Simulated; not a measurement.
# 1T-NiI2 monolayer in a perpendicular field, part 2 of 2

Aim: how the 1T-NiI2 monolayer screens a field along its normal, and what the field does to its bands. A positive field points along +c.

Plane-wave DFT, PBE-D3(BJ), built-in PAW (set soft_1); PAW set soft_1.

So far. Step 2 (Relaxation): The lattice constant a goes from 3.970 to 3.906 Å.

## 3. Single point, field 0

A sawtooth potential applies the field, turning back in the middle of the vacuum. With the dipole correction the typed value is the field outside the slab. The induced dipole is small, so the SCF threshold is tight.

The cell differs from the one that the last finished run ended in (c 35.803 → 21.033 Å).

The input, input.yaml:

```yaml
crystal:
  lattice:
    - [3.9055244552, 0.0, 0.0]
    - [-1.9527622276, 3.3822833933, 0.0]
    - [0.0, 0.0, 21.0332641102]
  atoms:
    - { symbol: I, position: [0.6666666667, 0.3333333333, 0.4278936428], spin: 0.22 }
    - { symbol: Ni, position: [0.0, 0.0, 0.5], spin: 1.26 }
    - { symbol: I, position: [0.3333333333, 0.6666666667, 0.5721063572], spin: 0.22 }
magnetization:
  spin_polarized: true
kpoints:
  mp_grid: { grid: [12, 12, 1] }
  band_path:
    path: [[0, 0, 0], [0.5, 0, 0], [0.33333333, 0.33333333, 0], [0, 0, 0]]
    npoints: 16
hamiltonian:
  xc: pbe
  dispersion: d3bj
  pseudopotentials: { kind: paw, paw: { folder: soft_1 } }
scf:
  occupations: { method: fermi_dirac, width: 0.02585 }
  convergence: { dr2_threshold: 1.0e-10 }
efield:
  axis: 3
  dipole_correction: true
  ramp_position: 0.97
  ramp_width: 0.06
  amplitude: 0
output:
  dos: { projected: true, e_range: [-6, 5] }
  write_potential: true
  write_density: true
  volumetric_format: npy
  elf: true
```

Command:

```console
dft run input.yaml --threads 2 --pin off --max-ram 3072MiB --backend cpu --events-out ev --progress --plain --runs-dir out
```

Numbers of over 12 decimals in the logs are rounded to 6 here.

Output:

```text
[...]
Crystal: 3 atoms, lattice volume = 277.841 Å³
Basis set: ecut = 420 eV, 5519 PW (Γ)
Bands: 33, of which v1, the nominal top of the filled ones, is band 26 counted from 1 (25 counted from 0)
Symmetry: 6 space group operations
k-points: 19 of 144 (time reversal used)
[...]
Starting moments: Σ|m| = 1.7 μB on 3 of 3 sites
[...]
SCF iter   1: F=—  HF=-20865.370086 eV  |F-HF|=—  |Δ(HF+E_count)|=         —  Δρ=1.59e-2 (↑1.59e-2 ↓1.44e-2)  dr2=1.58e0  dr2_m=1.83e-1  M=1.973 μB ∫|m|=1.983 μB  β_m=1.00  ethr=2.95e-3  p=0.000 e·Å  D=4.08e-14 V/Å  ΔV_dip=-0.00 eV  dr2_dipole=2.72e-11  V_vac-E_F(+/−)=5.27/5.27 eV  ⟨swp⟩=1.1  Hψ=9446  notcnv=0
[...]
efield: sawtooth ramp at fractional position 0.9700 (set: `efield.ramp_position`, or a place that a band, a saddle search or an elastic batch's reference lends), width 0.0600; the density the first Hamiltonian is built on has a dipole p = 0.000 e·Å; the dipole correction subtracts the counter field D = 4.08e-14 V/Å, which shifts the + side's vacuum level by -0.00 eV against the − side's; the planar-averaged density in the ramp window peaks in size at 1.1e-5 e/Å³
[...]
spin=Collinear: LDOS preconditioning applied to the charge; magnetization (m = ρ↑ − ρ↓) channel mixes plain (no charge-response kernel on spin).
SCF iter   2: F=—  HF=-20866.085394 eV  |F-HF|=—  |Δ(HF+E_count)|=   7.15e-1  Δρ=6.86e-3 (↑6.86e-3 ↓5.97e-3)  dr2=2.01e-1  dr2_m=2.01e-2  M=2.000 μB ∫|m|=2.057 μB  β_m=1.00  ethr=2.95e-3  p=0.000 e·Å  D=6.01e-6 V/Å  ΔV_dip=-0.00 eV  dr2_dipole=2.63e-9  V_vac-E_F(+/−)=4.83/4.83 eV  ⟨swp⟩=4.0  Hψ=2562  notcnv=0  defer=18  κ⁻¹=1.0e0(r=1)
[...]
density mixer auto → broyden: gapped, with many states about μ (density of states about μ 0.78 of a free-electron gas's, 54 screened modes)
SCF iter   3: F=—  HF=-20866.605841 eV  |F-HF|=—  |Δ(HF+E_count)|=         —  Δρ=8.53e-3 (↑3.18e-3 ↓8.53e-3)  dr2=1.78e-1  dr2_m=3.14e-2  M=2.000 μB ∫|m|=2.079 μB  β_m=1.00  ethr=3.86e-4  p=-0.000 e·Å  D=-1.45e-6 V/Å  ΔV_dip=0.00 eV  dr2_dipole=2.18e-10  V_vac-E_F(+/−)=4.44/4.44 eV  ⟨swp⟩=3.2  Hψ=2137  notcnv=0  defer=58  κ⁻¹=1.0e0(r=1)
[...]
SCF iter  18: F=-20866.914514 eV  HF=-20866.914514 eV  |F-HF|=2.18e-11  |Δ(HF+E_count)|=  1.71e-10  Δρ=4.53e-8 (↑2.60e-8 ↓4.53e-8)  dr2=6.79e-12  dr2_m=8.80e-13  M=2.000 μB ∫|m|=2.081 μB  ethr=1.00e-12  p=-0.000 e·Å  D=-6.54e-10 V/Å  ΔV_dip=0.00 eV  dr2_dipole=9.78e-18  V_vac-E_F(+/−)=4.98/4.98 eV  ⟨swp⟩=11.1  Hψ=4747  notcnv=0
SCF 1 converged in 18 iterations: F = -20866.914514 eV  dr2 = 6.79e-12
[...]
this state was not tested for a lower state beside it, because the mixer in use, unlike msr1, does not test its closes by its own steps (another_mixer; see scf.mixing.algorithm and scf.lower_state_search)
NSCF: frozen V_eff on 49 k-points
efield: sawtooth ramp at fractional position 0.9700 (kept from the solve that this one continues, or follows in the run), width 0.0600; the density the first Hamiltonian is built on has a dipole p = -0.000 e·Å; the dipole correction subtracts the counter field D = -6.54e-10 V/Å, which shifts the + side's vacuum level by +0.00 eV against the − side's; the planar-averaged density in the ramp window peaks in size at 1.3e-5 e/Å³
SCF converged after 18 iterations
Magnetization: 1.9997 μB (26.9999 up, 25.0001 down)
Absolute magnetization: 2.0803 μB (∫|ρ↑−ρ↓|, with the PAW one-centre terms)
[...]
Per-site moments (μB) at R_I (Å): [(0.225540, 1.120949), (1.261416, 1.120949), (0.225540, 1.120949)]
Free energy (F): -20866.914514 eV
[...]
Internal energy: -20866.914464 eV  (E = F + TS)
E sigma→0 (E₀):  -20866.914489 eV
Entropy (-TS):   -0.000051 eV (-0.017 meV/atom)
Fermi energy:    -0.749034 eV
Dipole field:    D = -0.000000 V/Å  (p = -0.000000 e·Å, saw-weighted, corrected)
Work function:   Φ+ = 4.9790 eV   Φ− = 4.9790 eV
Levels:          The Fermi level and band energies are counted from a zero that moves with the ramp; work functions are not
[...]
--- Band table (eV; the first three rows and the last of 38) ---
  k-point 0 ↑: bands = [... 22 lower, -2.7075, -1.7889, -1.7889, -0.8807, -0.8807, 2.7935, 3.5612, 3.8067, ... 3 higher]
  k-point 1 ↑: bands = [... 22 lower, -2.6197, -2.0411, -1.8527, -1.1770, -0.9243, 3.0428, 3.8682, 3.9325, ... 3 higher]
  k-point 2 ↑: bands = [... 22 lower, -2.4720, -2.3661, -2.0400, -1.7478, -1.0125, 3.4711, 3.7651, 4.0585, ... 3 higher]
  k-point 18 ↓: bands = [... 22 lower, -2.2568, -1.9779, -1.9779, -0.4136, -0.4136, 3.1470, 5.3607, 5.3607, ... 3 higher]
```

Run time: 44 s. Hardware: 2 threads of Intel Xeon Platinum 8259CL at 2.50GHz (Skylake/Cascade Lake), shared host; peak memory 0.89 GiB.

The column dr2 measures how far the density is from self-consistency, as an energy; F and HF (Harris–Foulkes) agree once it is small.

Numbers from this step:

| Property | Result |
| --- | --- |
| total moment | 2.000 μB |
| site moments | 0.2255, 1.261, 0.2255 μB |
| dipole along the normal | -6.48e-9 e·Å |
| gap along the path | 0.2887 eV |
| ionisation energy, upper face | 5.111 eV |
| electron affinity, upper face | 4.822 eV |
| gap, the smaller of path and mesh | 0.2887 eV |

Running mean over a fixed 2.8 Å (it still follows the layers) of the planar mean; the ramp of the sawtooth is left out. Electron's electrostatic potential energy less the Fermi level against z:

```tsv
z (Å)	electron's electrostatic potential energy less the Fermi level (eV)
3.0	4.98
3.5	4.98
4.0	4.98
4.5	4.98
5.0	4.98
5.5	4.96
6.0	4.91
6.5	4.69
7.0	3.73
7.5	1.80
8.0	-0.279
8.5	-2.19
9.0	-3.57
9.5	-4.48
10.0	-4.65
10.5	-4.68
11.0	-4.65
11.5	-4.51
12.0	-3.64
12.5	-2.29
13.0	-0.419
13.5	1.66
14.0	3.62
14.5	4.66
15.0	4.91
15.5	4.96
16.0	4.97
16.5	4.98
17.0	4.98
17.5	4.98
18.0	4.98
```

The density of states has structure finer than the step of the table below, so its rows give means over 0.25 eV, whole bins alone (the curve runs from -6 to 2.13 eV). Peaks (eV: height): total -3.850: 8.35, -3.570: 8.80, -2.690: 14.1, -2.220: 13.0, -1.480: 12.1, 0.310: 10.2, 0.590: 10.3; up -4.700: 5.18, -3.850: 7.74, -3.680: 7.53, -3.570: 8.15, -2.220: 11.4, -1.890: 5.82, -0.950: 5.14; down -2.940: 4.29, -2.690: 11.7, -1.480: 11.4, -1.340: 7.45, -1.200: 6.83, 0.310: 10.2, 0.590: 10.3.

Table of density of states by energy, zero at the Fermi level of the run, which the smearing sets inside the gap; means over each step; values in states/eV a cell:

```tsv
energy (eV)	total	up	down
-5.75	0.117	0.117	0
-5.50	1.06	0.777	0.279
-5.25	1.93	1.11	0.821
-5.00	1.82	0.797	1.03
-4.75	3.05	2.18	0.870
-4.50	3.90	2.11	1.80
-4.25	2.63	0.920	1.71
-4.00	2.41	1.69	0.718
-3.75	4.48	3.89	0.599
-3.50	2.57	1.80	0.769
-3.25	2.79	0.997	1.80
-3.00	3.76	1.67	2.09
-2.75	7.15	2.28	4.87
-2.50	3.79	1.44	2.35
-2.25	6.43	4.61	1.81
-2.00	5.23	3.97	1.26
-1.75	4.10	3.11	0.992
-1.50	5.37	1.04	4.33
-1.25	5.88	0.784	5.09
-1.00	5.11	2.61	2.50
-0.75	3.01	2.69	0.321
-0.50	2.02	2.02	0
-0.25	0.594	0.594	0
0.00	6.3e-4	6.3e-4	0
0.25	3.01	0	3.01
0.50	3.66	0	3.66
0.75	2.06	0	2.06
1.00	0.100	0	0.100
1.25	0	0	0
```

Projected DOS per atom over height of the atomic layer and energy from the Fermi level. Layers: I Ni I from below.

Ten even steps from '0' (0.00 states/eV) to '9' (5.09 states/eV), each cell a mean:
```
000
000
000
000
131
010
000
111
242
191
141
181
242
333
111
222
131
212
212
101
000
000
```
Columns: height of the atomic layer (Å) from 9 to 12.0; rows upwards: energy from the Fermi level (eV) from -5.96 to 2.14.

Projected DOS per atom, spin up over height of the atomic layer and energy from the Fermi level. Layers: I Ni I from below.

Ten even steps from '_' (0.00 states/eV) to '@' (3.79 states/eV), each cell a mean:
```
______
______
______
______
______
______
______
::..::
::..::
______
..==..
__@@__
__--__
......
__..__
::--::
..==..
______
::..::
______
______
______
```
Columns: height of the atomic layer (Å) from 9 to 12.0; rows upwards: energy from the Fermi level (eV) from -5.96 to 2.14.

Projected DOS per atom, spin down over height of the atomic layer and energy from the Fermi level. Layers: I Ni I from below.

Ten even steps from '0' (0.00 states/eV) to '9' (4.88 states/eV), each cell a mean:
```
000
000
000
000
131
010
000
000
030
090
010
010
111
222
101
000
000
101
000
000
000
000
```
Columns: height of the atomic layer (Å) from 9 to 12.0; rows upwards: energy from the Fermi level (eV) from -5.96 to 2.14.

Deep bands are left out, so band numbers here count from the lowest band kept and differ from the log's. Electronic bands along the path, in eV, zero at the Fermi level of the run, which the smearing sets inside the gap; # counts the bands kept:

```tsv
point	up #8	up #9	up #10	up #11	down #8	down #9	down #10	down #11
Γ	-1.04	-1.04	-0.13	-0.13	-0.79	-0.79	0.93	0.93
halfway	-1.75	-1.56	-1.10	-0.34	-1.10	-1.03	0.22	0.77
M	-2.20	-2.08	-0.68	-0.41	-1.36	-1.35	0.60	0.74
halfway	-2.08	-1.94	-0.94	-0.74	-1.31	-1.25	0.35	0.55
K	-1.93	-1.93	-1.02	-1.02	-1.23	-1.23	0.34	0.34
halfway	-1.85	-1.57	-0.96	-0.75	-1.16	-1.03	0.32	0.48
Γ	-1.04	-1.04	-0.13	-0.13	-0.79	-0.79	0.93	0.93
```

Spin density in the ca plane at fractional y = 0.000, with atoms of Ni within 0.2 Å of it.

Values in units of 1e-1 e/Å³, 6 rows by 16 columns, each cell a mean:
```
0.0 0.0 0.0 0.0 0.0 0.0 0.0 0.0 5.2 4.8 0.0 0.0 0.0 0.0 0.0 0.0
0.0 0.0 0.0 0.0 0.0 0.0 0.1 0.1 0.1 0.1 0.1 0.1 0.0 0.0 0.0 0.0
0.0 0.0 0.0 0.0 0.0 0.0 0.1 0.3 0.0 0.0 0.3 0.1 0.0 0.0 0.0 0.0
0.0 0.0 0.0 0.0 0.0 0.0 0.1 0.2 0.0 0.0 0.2 0.1 0.0 0.0 0.0 0.0
0.0 0.0 0.0 0.0 0.0 0.0 0.0 0.0 0.4 0.3 0.0 0.0 0.0 0.0 0.0 0.0
0.0 0.0 0.0 0.0 0.0 0.0 0.0 0.0 9.5 8.7 0.0 0.0 0.0 0.0 0.0 0.0
```
Columns run along c (16.0 Å, from fractional 0.08 to 0.84 of the cell), rows up along a (3.9 Å). Atoms in or near the plane, at fractional coordinates: Ni at (0.50, 0.00).

ELF in the ca plane at fractional y = 0.000, with atoms of Ni within 0.2 Å of it. It is the smooth field of the valence electrons, not physical close to the nuclei.

Ten even steps from '0' (0.00) to '9' (0.96), each cell a mean:
```
00000000000000000000112486211000000000000000
00000000000000000012221122112211000000000000
00000000000000002355553111245554210000000000
00000000000000024677775312467776531000000000
00000000000000135777776312567777642000000000
00000000000000125677776312567777631000000000
00000000000000013566664211356665420000000000
00000000000000001234432111134432100000000000
00000000000000000001111254111100000000000000
00000000000000000000112698311000000000000000
```
Columns run along c (16.0 Å, from fractional 0.08 to 0.84 of the cell), rows up along a (3.9 Å). Atoms in or near the plane, at fractional coordinates: Ni at (0.50, 0.00).

Electrostatic potential energy in the ca plane at fractional y = 0.000, with atoms of Ni within 0.2 Å of it. With pseudopotentials it is smooth inside the atoms' cores, unlike the true potential.

Values in units of 1e0 eV, 6 rows by 16 columns, each cell a mean:
```
 4.2  4.2  4.2  4.2  4.2  4.1  3.6  1.4 -9.3 -9.2  1.5  3.7  4.1  4.2  4.2  4.2
 4.2  4.2  4.2  4.2  4.2  4.0  2.6 -0.1 -2.8 -2.7  0.0  2.7  4.1  4.2  4.2  4.2
 4.2  4.2  4.2  4.2  4.2  4.0  0.9 -4.9  0.5  0.3 -5.0  1.1  4.0  4.2  4.2  4.2
 4.2  4.2  4.2  4.2  4.2  4.0  1.3 -3.6  0.4  0.3 -3.5  1.5  4.0  4.2  4.2  4.2
 4.2  4.2  4.2  4.2  4.2  4.1  3.0  0.9 -5.8 -5.6  0.9  3.1  4.1  4.2  4.2  4.2
 4.2  4.2  4.2  4.2  4.2  4.1  3.7  1.2 -8.0 -8.1  1.4  3.7  4.1  4.2  4.2  4.2
```
Columns run along c (16.0 Å, from fractional 0.08 to 0.84 of the cell; values clipped at the 3rd and 97th percentile), rows up along a (3.9 Å). Atoms in or near the plane, at fractional coordinates: Ni at (0.50, 0.00).

The gap is 0.29 eV, with the valence edge 5.11 eV and the conduction edge 4.82 eV under the upper vacuum level. Spin-orbit coupling, left out in this run, matters for the bands of elements this heavy.

## 4. Single point, field 0.1 V/Å

Changes to input.yaml since step 3:

```diff
@@ -26,7 +26,6 @@
   dipole_correction: true
-  ramp_position: 0.97
-  ramp_width: 0.06
-  amplitude: 0
+  ramp_position: 0.9287
+  ramp_width: 0.1426
+  amplitude: 0.1
 output:
-  dos: { projected: true, e_range: [-6, 5] }
   write_potential: true
@@ -34,2 +33 @@
   volumetric_format: npy
-  elf: true
```

Output:

```text
[...]
Crystal: 3 atoms, lattice volume = 277.841 Å³
Basis set: ecut = 420 eV, 5519 PW (Γ)
Bands: 33, of which v1, the nominal top of the filled ones, is band 26 counted from 1 (25 counted from 0)
Symmetry: 6 space group operations
k-points: 19 of 144 (time reversal used)
[...]
Starting moments: Σ|m| = 1.7 μB on 3 of 3 sites
[...]
k-point 1 ↑: bands = [... 22 lower, -2.6202, -2.0417, -1.8533, -1.1774, -0.9248, 3.0171, 3.7827, 3.9349, ... 3 higher]
  k-point 2 ↑: bands = [... 22 lower, -2.4728, -2.3664, -2.0406, -1.7483, -1.0129, 3.4403, 3.7171, 4.0930, ... 3 higher]
  k-point 18 ↓: bands = [... 22 lower, -2.2573, -1.9791, -1.9777, -0.4142, -0.4139, 3.1462, 5.3405, 5.3761, ... 3 higher]
[key lines of the parts left out:]
SCF converged after 18 iterations
Magnetization: 1.9997 μB (26.9999 up, 25.0001 down)
Free energy (F): -20866.916476 eV
Fermi energy:    -0.749506 eV
Dipole field:    D = 0.025555 V/Å  (p = 0.039239 e·Å, saw-weighted, corrected)
```

The job ended after 42 s (2 threads; peak memory 0.89 GiB; 83 s of CPU time).

The dipole is 0.0392 e·Å, and the gap 0.289 eV.

## 5. Single point, field -0.1 V/Å

Changes to input.yaml since step 4:

```diff
@@ -28,3 +28,3 @@
   ramp_width: 0.1426
-  amplitude: 0.1
+  amplitude: -0.1
 output:
```

Output:

```text
[...]
Crystal: 3 atoms, lattice volume = 277.841 Å³
Basis set: ecut = 420 eV, 5519 PW (Γ)
Bands: 33, of which v1, the nominal top of the filled ones, is band 26 counted from 1 (25 counted from 0)
Symmetry: 6 space group operations
k-points: 19 of 144 (time reversal used)
[...]
Starting moments: Σ|m| = 1.7 μB on 3 of 3 sites
[...]
k-point 1 ↑: bands = [... 22 lower, -2.6202, -2.0417, -1.8533, -1.1774, -0.9248, 3.0171, 3.7827, 3.9349, ... 3 higher]
  k-point 2 ↑: bands = [... 22 lower, -2.4728, -2.3664, -2.0406, -1.7483, -1.0129, 3.4403, 3.7171, 4.0930, ... 3 higher]
  k-point 18 ↓: bands = [... 22 lower, -2.2573, -1.9791, -1.9777, -0.4142, -0.4139, 3.1462, 5.3405, 5.3761, ... 3 higher]
[key lines of the parts left out:]
SCF converged after 19 iterations
Magnetization: 1.9997 μB (26.9999 up, 25.0001 down)
Free energy (F): -20866.916476 eV
Fermi energy:    -0.749506 eV
Dipole field:    D = -0.025555 V/Å  (p = -0.039239 e·Å, saw-weighted, corrected)
```

Elapsed: 43 s, on 2 threads; peak memory 0.89 GiB.

The dipole is -0.0392 e·Å, and the gap 0.289 eV.

## 6. Response, atoms held

This step: plane-wave DFT, PBE-D3(BJ), built-in PAW (set soft_1); response to a field along the normal, atoms held; PAW set soft_1.

The dipoles give the slope, and the difference of two potentials shows where the field is screened.

Numbers from this step:

* equivalent conductor thickness p/(ε₀AE): 5.375 Å
* distance between the outer atoms: 3.033 Å

Dipole of the cell against applied field:

```tsv
applied field (V/Å)	dipole of the cell (e·Å)
-0.1000	-0.0392
0.0000	0
0.1000	0.0392
```

The total moment stays at 2.00 μB for applied field from -0.1 to 0.1 V/Å.

Local field over the applied field, running mean. From the potentials at -0.1 and 0.1 V/Å; running mean over 2.5 Å. Table of local field over applied field by z:

```tsv
z (Å)	local field over applied field
4.09	0.999
4.53	0.998
4.97	0.994
5.40	0.985
5.84	0.965
6.28	0.920
6.72	0.836
7.16	0.712
7.60	0.565
8.03	0.409
8.47	0.263
8.91	0.152
9.35	0.0946
9.79	0.0720
10.22	0.0589
10.81	0.0589
11.25	0.0720
11.69	0.0946
12.12	0.152
12.56	0.263
13.00	0.409
13.44	0.565
13.88	0.712
14.31	0.836
14.75	0.920
15.19	0.965
15.63	0.985
16.07	0.994
16.51	0.998
16.94	0.999
```

Electrons, planar mean, per unit field. The induced electron density by z:

```tsv
z (Å)	induced electron density (e/Å³ per V/Å)
4.09	3.3e-6
4.53	9.2e-6
4.97	2.5e-5
5.40	6.6e-5
5.84	1.7e-4
6.28	4.0e-4
6.72	9.1e-4
7.16	0.00187
7.60	0.00309
8.03	0.00309
8.47	0.00142
8.91	0.00122
9.35	2.0e-4
9.79	-7.1e-4
10.22	-7.5e-4
10.81	7.5e-4
11.25	7.1e-4
11.69	-2.0e-4
12.12	-0.00122
12.56	-0.00142
13.00	-0.00309
13.44	-0.00309
13.88	-0.00187
14.31	-9.1e-4
14.75	-4.0e-4
15.19	-1.7e-4
15.63	-6.6e-5
16.07	-2.5e-5
16.51	-9.2e-6
16.94	-3.3e-6
```

By hand: between -0.1 and 0.1 V/Å the dipole changes by 0.07848 e·Å, a slope of 0.3924 e·Å²/V. A perfect conductor of thickness t has p = ε₀AEt, so t = 180.95 × 0.3924 / 13.210 = 5.38 Å (e/ε₀ = 180.95 V·Å, A in Å²).

The induced dipole is that of a conductor 5.38 Å thick.

## 7. Summary of results

```
gap without field                          : 0.289 eV
ionisation energy, upper face              : 5.11 eV
electron affinity, upper face              : 4.82 eV
equivalent conductor thickness, atoms held : 5.38 Å
```

The induced dipole equals that of a perfect conductor 5.38 Å thick, while the outer atoms lie 3.03 Å apart; an out-of-plane ε follows only once a thickness t is chosen, by 1 − 1/ε = 5.38 Å / t. The gap stays within 0.01 eV of 0.29 eV over the fields run, up to 0.1 V/Å in size. Semilocal functionals give gaps that are too small, and excitons are not included. The magnetic order is the one reached from the typed start; other orders were not compared. Spin-orbit coupling is left out, which matters for the bands of elements this heavy.

[Logs are printed without paths, hosts, clocks, repeated set-up lines and the standing remarks that a program may print on its own settings, such as how far it seeks lower states.]

[Hosts, paths, dates, database ids (printed as entryN), source tags and the programs' standing remarks are cut or masked in the printed files.]

[Maps of the electrostatic potential energy from the program leave out the sawtooth potential of an applied field or a dipole correction, so their vacuum need not be flat; planar profiles and work functions include it.]
